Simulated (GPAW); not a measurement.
**STM contrast on Cr2CO2 MXene monolayer**

What would a tunnelling microscope show on Cr2CO2 MXene monolayer?

Calculated with GPAW 26.7.0; GPAW, PAW setups; layer in a repeated cell with vacuum, relaxation of atoms and in-plane cell, in the first sound run; inputs show where later runs differ.

**1. The starting structure**

The cell holds 5 atoms: 2 O, 2 Cr and 1 C. Cell: a = 2.836 Å, b = 2.836 Å, c = 18.209 Å, α = 90.0°, β = 90.0°, γ = 120.0°. Vacuum lies along c.

**2. Relaxing the atoms**

Forces are removed first; all later runs use this geometry.

run.py

```python
import json
import numpy as np
from ase import Atoms
from ase.filters import FrechetCellFilter
from ase.optimize import BFGS
from gpaw import GPAW, PW

slab = Atoms(
    ['O', 'Cr', 'C', 'Cr', 'O'],
    positions=[
        [-0.00000, 1.63735, 7.00000],
        [1.41799, 0.81868, 7.98539],
        [0.00000, 0.00000, 9.10439],
        [-0.00000, 1.63735, 10.22339],
        [1.41799, 0.81868, 11.20879]],
    cell=[[2.83598, 0.0, 0.0], [-1.41799, 2.45603, 0.0], [0.0, 0.0, 18.2088]],
    pbc=[True, True, True],
    magmoms=[0.0, 2.0, 0.0, 2.0, 0.0])

slab.calc = GPAW(mode=PW(600), xc='PBE', kpts={'size': (12, 12, 1), 'gamma': True},
                 occupations={'name': 'fermi-dirac', 'width': 0.05}, nbands='160%',
                 convergence={'density': 1e-05}, maxiter=200,
                 symmetry={'tolerance': 1e-3}, txt='slab.txt')
result = {}
# The in-plane cell is free; stress needs a cell that repeats along all three vectors
path = []
opt = BFGS(FrechetCellFilter(slab, mask=[1, 1, 0, 0, 0, 1]), maxstep=0.2)
opt.attach(lambda: path.append((slab.get_potential_energy(), slab.positions.tolist(), slab.get_forces().tolist())))
result['relaxed'] = bool(opt.run(fmax=0.02, steps=45))
result['path'] = path
result['cell'] = slab.cell.tolist()
print('in-plane lattice', slab.cell.cellpar().round(4)[[0, 1, 5]])
energy = slab.get_potential_energy()
fermi = slab.calc.get_fermi_level()
v = slab.calc.get_electrostatic_potential().mean((0, 1)) - fermi
n = slab.calc.get_pseudo_density().mean((0, 1))
L = slab.cell[2, 2]
z = np.arange(len(v)) * L / len(v)
low, high = slab.positions[:, 2].min(), slab.positions[:, 2].max()
below, above = np.interp([low - 4.8, high + 4.8], z, v)
slopes = [np.interp(x, z, np.gradient(v, z)) for x in (low - 4.8, high + 4.8)]
eps = np.array([[slab.calc.get_eigenvalues(k, s) for k in range(len(slab.calc.get_ibz_k_points()))]
                for s in range(slab.calc.get_number_of_spins())]) - fermi
top, bottom = eps[eps < 0].max(), eps[eps > 0].min()
dipole = slab.get_dipole_moment()[2]
print(f'energy {energy:.4f} eV, Fermi level {fermi:.4f} eV, dipole {dipole:.5f} e A')
print(f'potential 4.8 A off the faces, from the Fermi level: lower {below:.4f} eV, upper {above:.4f} eV')
print(f'slope of the potential there: lower {slopes[0]:.5f}, upper {slopes[1]:.5f} eV/A')
print(f'nearest levels on the mesh: {top:.4f} and {bottom:.4f} eV')
print('magnetic moment', round(slab.get_magnetic_moment(), 3))
result.update(energy=energy, fermi=fermi, dipole=dipole, below=below, above=above, slopes=slopes, edges=[top, bottom],
              z=z.tolist(), v=v.tolist(), n=n.tolist(), positions=slab.positions.tolist(),
              forces=slab.get_forces(apply_constraint=False).tolist(), moments=slab.get_magnetic_moments().tolist())
json.dump(result, open('result.json', 'w'))
```

On the command line:

```console
> OMP_NUM_THREADS=1 OPENBLAS_NUM_THREADS=1 python run.py
```

What it wrote:

```text
Step          Energy          fmax
BFGS:    0      -42.052421        1.231564
BFGS:    1      -42.136165        0.978626
BFGS:    2      -42.459445        0.715628
BFGS:    3      -42.481176        0.462236
BFGS:    4      -42.497411        0.062545
BFGS:    5      -42.496817        0.033061
BFGS:    6      -42.496372        0.025820
BFGS:    7      -42.495580        0.019787
in-plane lattice [  2.8856   2.8856 120.    ]
energy -42.4848 eV, Fermi level -1.1081 eV, dipole 0.00002 e A
potential 4.8 A off the faces, from the Fermi level: lower 6.4323 eV, upper 6.4334 eV
slope of the potential there: lower -0.00064, upper 0.00010 eV/A
nearest levels on the mesh: -0.0233 and 0.0048 eV
magnetic moment 3.992
```

The job ended after 17 min (1 thread of Arm Neoverse V1, shared host; peak memory 0.41 GiB).

This step gave:

```yaml
dipole_along_the_normal: 1.72e-5 e·Å
levels_nearest_the_fermi_level_on_the_mesh: -0.02330, 0.004810 eV from the Fermi level
site_moments: -0.01881, 2.043, -0.1299, 2.043, -0.01881 μB
sum_of_the_site_moments: 3.918 μB
```

The electrostatic potential energy of an electron (without an applied field's), less the Fermi level, planar mean oscillates, so the rows of the table below give means over windows of 1.39 Å about each position, cut where the curve ends. Its maxima inside the range that stand out by 2 % of the span (Å: eV): 7.2: -10.8, 8.6: -5.89, 9.6: -5.89, 11.0: -10.8. Its minima: 6.9: -13.1, 7.8: -18.7, 9.1: -12.8, 10.4: -18.7, 11.3: -13.1.

Electrostatic potential energy of an electron (without an applied field's), less the Fermi level, planar mean against z; means over each step:

z (Å), electrostatic potential energy of an electron (without an applied field's), less the Fermi level, planar mean (eV) and a bar from the least value:
```
     0.69        6.4 ##############################
     2.08        6.4 ##############################
     3.48        6.4 ##############################
     4.87        6.4 ##############################
     6.26        0.2 #####################
     7.65      -14.0 
     9.04       -8.4 ########
    10.43      -13.5 #
    11.82       -1.7 ##################
    13.21        6.4 ##############################
    14.60        6.4 ##############################
    15.99        6.4 ##############################
    17.38        6.4 ##############################
```

The pseudo valence density, planar mean oscillates, so the rows of the table below give means over windows of 1 Å about each position, cut where the curve ends. Its maxima inside the range that stand out by 2 % of the span (Å: e/Å³): 6.9: 1.06, 9.0: 0.558, 11.3: 1.06. Its minima: 8.3: 0.479, 9.9: 0.479.

Table of pseudo valence density, planar mean by z; means over each step:

z (Å), pseudo valence density, planar mean (e/Å³) and a bar:
```
        4       0.00 
        5       0.00 
        6       0.17 ######
        7       0.86 ##############################
        8       0.58 ####################
        9       0.54 ###################
       10       0.55 ###################
       11       0.84 #############################
       12       0.32 ###########
       13       0.01 
       14       0.00 
       15       0.00
```

Site moment by atom:

```
atom  site moment (μB)
  O1             -0.02
 Cr2              2.04
  C3             -0.13
 Cr4              2.04
  O5             -0.02
```

The relaxation lowered the energy of the cell by 0.445 eV (energies extrapolated to zero smearing; the optimiser's log prints free energies). The largest force left on a free atom is 0.020 eV/Å.

**3. Plane waves, PBE**

With the geometry fixed, the planar mean of the potential gives the vacuum level on each side.

This step: GPAW, PAW setups; slab in vacuum (GPAW 26.7.0).

The cell differs from the one that the last finished run ended in (c 18.209 → 18.474 Å).

run.py

```python
import json
import numpy as np
from ase import Atoms
from ase.dft.stm import STM
from gpaw import GPAW, PW

slab = Atoms(
    ['O', 'Cr', 'C', 'Cr', 'O'],
    positions=[
        [-0.00000, 1.66600, 7.00000],
        [1.44280, 0.83301, 7.94698],
        [-0.00000, 0.00000, 9.23723],
        [-0.00000, 1.66600, 10.52748],
        [1.44280, 0.83301, 11.47447]],
    cell=[[2.88561, -0.0, 0.0], [-1.4428, 2.49901, 0.0], [0.0, 0.0, 18.4745]],
    pbc=[True, True, False],
    magmoms=[0.0, 2.0, 0.0, 2.0, 0.0])

slab.calc = GPAW(mode=PW(500), xc='PBE', kpts={'size': (12, 12, 1), 'gamma': True},
                 occupations={'name': 'fermi-dirac', 'width': 0.05}, nbands='160%',
                 convergence={'density': 1e-05}, maxiter=200,
                 poissonsolver={'dipolelayer': 'xy'},
                 symmetry={'tolerance': 1e-3}, txt='slab.txt')
result = {}
energy = slab.get_potential_energy()
fermi = slab.calc.get_fermi_level()
v = slab.calc.get_electrostatic_potential().mean((0, 1)) - fermi
n = slab.calc.get_pseudo_density().mean((0, 1))
L = slab.cell[2, 2]
z = np.arange(len(v)) * L / len(v)
low, high = slab.positions[:, 2].min(), slab.positions[:, 2].max()
below, above = np.interp([low - 4.8, high + 4.8], z, v)
slopes = [np.interp(x, z, np.gradient(v, z)) for x in (low - 4.8, high + 4.8)]
eps = np.array([[slab.calc.get_eigenvalues(k, s) for k in range(len(slab.calc.get_ibz_k_points()))]
                for s in range(slab.calc.get_number_of_spins())]) - fermi
top, bottom = eps[eps < 0].max(), eps[eps > 0].min()
dipole = slab.get_dipole_moment()[2]
print(f'energy {energy:.4f} eV, Fermi level {fermi:.4f} eV, dipole {dipole:.5f} e A')
print(f'potential 4.8 A off the faces, from the Fermi level: lower {below:.4f} eV, upper {above:.4f} eV')
print(f'slope of the potential there: lower {slopes[0]:.5f}, upper {slopes[1]:.5f} eV/A')
print(f'nearest levels on the mesh: {top:.4f} and {bottom:.4f} eV')
print('magnetic moment', round(slab.get_magnetic_moment(), 3))
result.update(energy=energy, fermi=fermi, dipole=dipole, below=below, above=above, slopes=slopes, edges=[top, bottom],
              z=z.tolist(), v=v.tolist(), n=n.tolist(), positions=slab.positions.tolist(),
              forces=slab.get_forces(apply_constraint=False).tolist(), moments=slab.get_magnetic_moments().tolist())

# Images need the states of the whole zone, up to time reversal
slab.calc = slab.calc.fixed_density(symmetry={'point_group': False}, txt='states.txt', nbands='250%',
                                    convergence={'bands': 'CBM+1.8'})
stm = STM(slab)
result['stm'] = []
for bias in [-2.0, -1.0, 1.5]:
    height = high + 4.0
    current = stm.get_averaged_current(bias, height)
    x, y, h = stm.scan(bias, current)
    i, f = divmod(height / L * stm.ldos.shape[2], 1)
    I = abs((1 - f) * stm.ldos[:, :, int(i)] + f * stm.ldos[:, :, int(i) + 1])
    print(f'bias {bias} V: mean current at 4.0 A {current:.4e}, corrugation {np.ptp(h):.4f} A')
    result['stm'].append(dict(bias=bias, current=current, h=(h - high).tolist(), I=I.tolist()))
json.dump(result, open('result.json', 'w'))
```

What it wrote:

```text
energy -41.7870 eV, Fermi level -1.1745 eV, dipole -0.00019 e A
potential 4.8 A off the faces, from the Fermi level: lower 6.4182 eV, upper 6.4294 eV
slope of the potential there: lower -0.00023, upper 0.00023 eV/A
nearest levels on the mesh: -0.0207 and 0.0041 eV
magnetic moment 3.991
bias -2.0 V: mean current at 4.0 A 7.7468e-07, corrugation 0.2582 A
bias -1.0 V: mean current at 4.0 A 3.3807e-07, corrugation 0.2517 A
bias 1.5 V: mean current at 4.0 A 1.5078e-06, corrugation 0.1687 A
```

The job ended after 6.7 min (1 thread; peak memory 0.68 GiB).

Numbers from this step:

```yaml
dipole_along_the_normal: -1.91e-4 e·Å
levels_nearest_the_fermi_level_on_the_mesh: -0.02071, 0.004098 eV from the Fermi level
upper_work_function: 6.429 eV
lower_work_function: 6.418 eV
site_moments: -0.01907, 2.042, -0.1300, 2.042, -0.01907 μB
corrugation_minus_2: 0.2582 Å
corrugation_minus_1: 0.2517 Å
corrugation_1p5: 0.1687 Å
sum_of_the_site_moments: 3.915 μB
```

The electrostatic potential energy of an electron (without an applied field's), less the Fermi level, planar mean oscillates, so the rows of the table below give means over windows of 1.44 Å about each position, cut where the curve ends. Its maxima inside the range that stand out by 2 % of the span (Å: eV): 7.3: -10.9, 8.8: -5.93, 9.7: -5.93, 11.2: -10.9. Its minima: 7.0: -13.1, 8.0: -18.6, 9.2: -12.8, 10.5: -18.6, 11.5: -13.0.

Electrostatic potential energy of an electron (without an applied field's), less the Fermi level, planar mean against z; means over each step:

```
z (Å)  electrostatic potential energy of an electron (without an applied field's), less the Fermi level, planar mean (eV)
 0.72                                                                                                                6.42
 2.16                                                                                                                6.42
 3.60                                                                                                                6.42
 5.04                                                                                                                6.36
 6.48                                                                                                               -1.14
 7.92                                                                                                               -13.4
 9.36                                                                                                               -8.52
10.80                                                                                                               -14.2
12.24                                                                                                                2.07
13.68                                                                                                                6.40
15.12                                                                                                                6.43
16.56                                                                                                                6.43
18.00                                                                                                                6.43
```

The pseudo valence density, planar mean by z:

```
z (Å)  pseudo valence density, planar mean (e/Å³)
  4.0                                      3.9e-5
  4.5                                      2.2e-4
  5.0                                     0.00126
  5.5                                     0.00847
  6.0                                      0.0578
  6.5                                       0.394
  7.0                                        1.02
  7.5                                       0.718
  8.0                                       0.645
  8.5                                       0.480
  9.0                                       0.550
  9.5                                       0.547
 10.0                                       0.479
 10.5                                       0.653
 11.0                                       0.740
 11.5                                        1.02
 12.0                                       0.364
 12.5                                      0.0505
 13.0                                     0.00772
 13.5                                     0.00117
 14.0                                      2.0e-4
 14.5                                      3.6e-5
```

Tip height over the top atom over a1 and a2. Sample bias -2 V, constant current at the mean current 4.0 Å over the top atom.

Values in Å, 15 rows by 15 columns:
```
4.07 4.06 4.05 4.09 4.12 4.06 3.90 3.89 3.90 4.06 4.12 4.09 4.05 4.06 4.07
4.04 4.05 4.07 4.12 4.08 3.99 3.90 3.90 3.99 4.08 4.12 4.07 4.05 4.04 4.02
4.03 4.09 4.12 4.07 4.03 4.00 3.98 4.00 4.03 4.07 4.12 4.09 4.03 3.93 3.93
4.07 4.12 4.08 4.03 4.03 4.04 4.04 4.03 4.03 4.08 4.12 4.07 3.92 3.90 3.92
4.12 4.06 3.99 4.00 4.04 4.05 4.04 4.00 3.99 4.06 4.12 3.91 3.90 3.90 3.91
3.90 3.90 3.90 3.98 4.04 4.04 3.98 3.90 3.90 3.90 3.90 3.90 4.12 3.90 3.90
3.89 3.89 3.90 4.00 4.03 4.00 3.90 3.89 3.89 3.90 3.90 4.14 4.14 3.90 3.90
3.89 3.90 3.99 4.03 4.03 3.99 3.90 3.89 4.13 3.92 4.11 4.06 4.11 3.92 4.13
3.90 4.06 4.08 4.07 4.08 4.06 3.90 3.90 3.92 4.05 4.01 4.01 4.05 3.92 3.90
4.12 4.12 4.12 4.12 4.12 4.12 3.90 3.90 4.11 4.01 4.01 4.01 4.11 3.90 3.90
4.07 4.09 4.07 4.09 4.07 3.91 3.90 4.14 4.06 4.01 4.01 4.06 4.14 3.90 3.91
4.03 4.05 4.05 4.03 3.92 3.90 4.12 4.14 4.11 4.05 4.11 4.14 4.12 3.90 3.92
4.04 4.06 4.04 3.93 3.90 3.90 3.90 3.90 3.92 3.92 3.90 3.90 3.90 3.90 3.93
4.07 4.07 4.02 3.93 3.92 3.91 3.90 3.90 4.13 3.90 3.90 3.91 3.92 3.93 4.02
4.07 4.07 4.04 4.03 4.07 4.12 3.90 3.89 3.89 3.90 4.12 4.07 4.03 4.04 4.07
```
Columns: a1 from 0 to 0.933; rows upwards: a2 from 0 to 0.933.

Local density of states summed over the bias window over a1 and a2. Sample bias -2 V, constant height 4.0 Å over the top atom.

Ten even steps from '0' (0.58 × 1e-6 arbitrary) to '9' (1.02 × 1e-6 arbitrary):
```
976664101466679
666764114676665
567764346776522
566667766665202
444479744442112
211377311222222
101464101223322
114664112355532
246764223655632
467764224555422
566652235555322
566521234643212
676201223322102
995222222222225
996554211245569
```
Columns: a1 from 0 to 0.933; rows upwards: a2 from 0 to 0.933.

Tip height over the top atom over a1 and a2. Sample bias -1 V, constant current at the mean current 4.0 Å over the top atom.

Ten even steps from '0' (3.89 Å) to '9' (4.14 Å):
```
655996000699556
557985115897555
599765456799522
798655556897303
965555555690000
001455410000900
001555100009900
005665000265620
068786002644620
999999006434600
797970095445900
555530996669903
555200002200002
665230000000325
665579000097556
```
Columns: a1 from 0 to 0.933; rows upwards: a2 from 0 to 0.933.

Local density of states summed over the bias window over a1 and a2. Sample bias -1 V, constant height 4.0 Å over the top atom.

Ten even steps from '0' (2.69 × 1e-7 arbitrary) to '9' (4.45 × 1e-7 arbitrary):
```
864554202455468
545774224775455
457874347875422
457754457754313
244445444422222
022344322001110
002454200002200
024774201344431
047874003644630
257752004424400
455542124444212
444432124642123
565212103301212
885232001002325
985442000024458
```
Columns: a1 from 0 to 0.933; rows upwards: a2 from 0 to 0.933.

Tip height over the top atom over a1 and a2. Sample bias 1.5 V, constant current at the mean current 4.0 Å over the top atom.

Ten even steps from '0' (3.90 Å) to '9' (4.07 Å):
```
887896000698788
778985115898776
589876567898533
798777777897202
665677765661001
001577510000000
001676100000000
005775000244420
068886002566520
699996004676400
788871004664001
577520004540002
787300002200003
886321000001236
887576000067578
```
Columns: a1 from 0 to 0.933; rows upwards: a2 from 0 to 0.933.

Local density of states summed over the bias window over a1 and a2. Sample bias 1.5 V, constant height 4.0 Å over the top atom.

Ten even steps from '_' (1.21 × 1e-6 arbitrary) to '@' (1.96 × 1e-6 arbitrary):
```
%%**++++++==..__..==++++++**%%
++++++****==....==****++++++++
==++******==--==******++==::::
==++****++++++++****++==::..::
========++++++========--::::--
::....--++++--....::::::::::::
..__..==++==..__..::::::::::::
....==****==....::----------::
::==******==::::----====----::
==++****++==::::--==**==--::::
==++++++==--::::--====--::::--
==++++==::::::::------::::::::
++**++::..::::::----::::::..::
%%%%++::::--::::::::::--::::++
@@%%++======::....::======++%%
```
Columns: a1 from 0 to 0.933; rows upwards: a2 from 0 to 0.933.

Force by atom:

```
atom  x (eV/Å)  y (eV/Å)  z (eV/Å)   size
  O1     0.000     0.000    -0.103  0.103
 Cr2     0.000     0.000     0.007  0.007
  C3     0.000     0.000     0.000  0.000
 Cr4     0.000     0.000    -0.007  0.007
  O5     0.000     0.000     0.103  0.103
```

The potential is flat to 2.3e-4 eV/Å where it is read, so the vacuum is wide enough.

**4. Outcome**

```
work function, upper and lower face : 6.429 and 6.418 eV
dipole along the normal             : -1.9e-4 e Å, near the numerical noise
corrugation at -2 V                 : 0.258 Å as printed, 0.069 Å or less without short-wave noise
corrugation at -1 V                 : 0.252 Å as printed, 0.095 Å or less without short-wave noise
corrugation at 1.5 V                : 0.169 Å as printed, 0.12 Å or less without short-wave noise
```

At -2 V, -1 V and 1.5 V GPAW's map carries short-wave noise, which can't be real at this height: without waves under 1.5 Å it spans 0.069 Å against 0.26 Å printed, 0.095 Å against 0.25 Å printed and 0.12 Å against 0.17 Å printed. The reading below uses the filtered value, which may still be too high. The corrugation at constant current is largest at 1.5 V, where the tip height varies by 0.12 Å over the cell. Negative sample bias images filled states, positive bias empty ones. The images are of Tersoff-Hamann type: an s-wave tip, no tip-sample forces, heights closer than in a microscope. One magnetic start was tried; another order may lie lower. The layer's cell and atoms come from the relaxation; spin-orbit coupling and temperature are left out.

[Logs are printed without paths, hosts, clocks, repeated set-up lines and the standing remarks that a program may print on its own settings, such as how far it seeks lower states.]

[Hosts, paths, dates, database ids (printed as entryN), source tags and the programs' standing remarks are cut or masked in the printed files.]
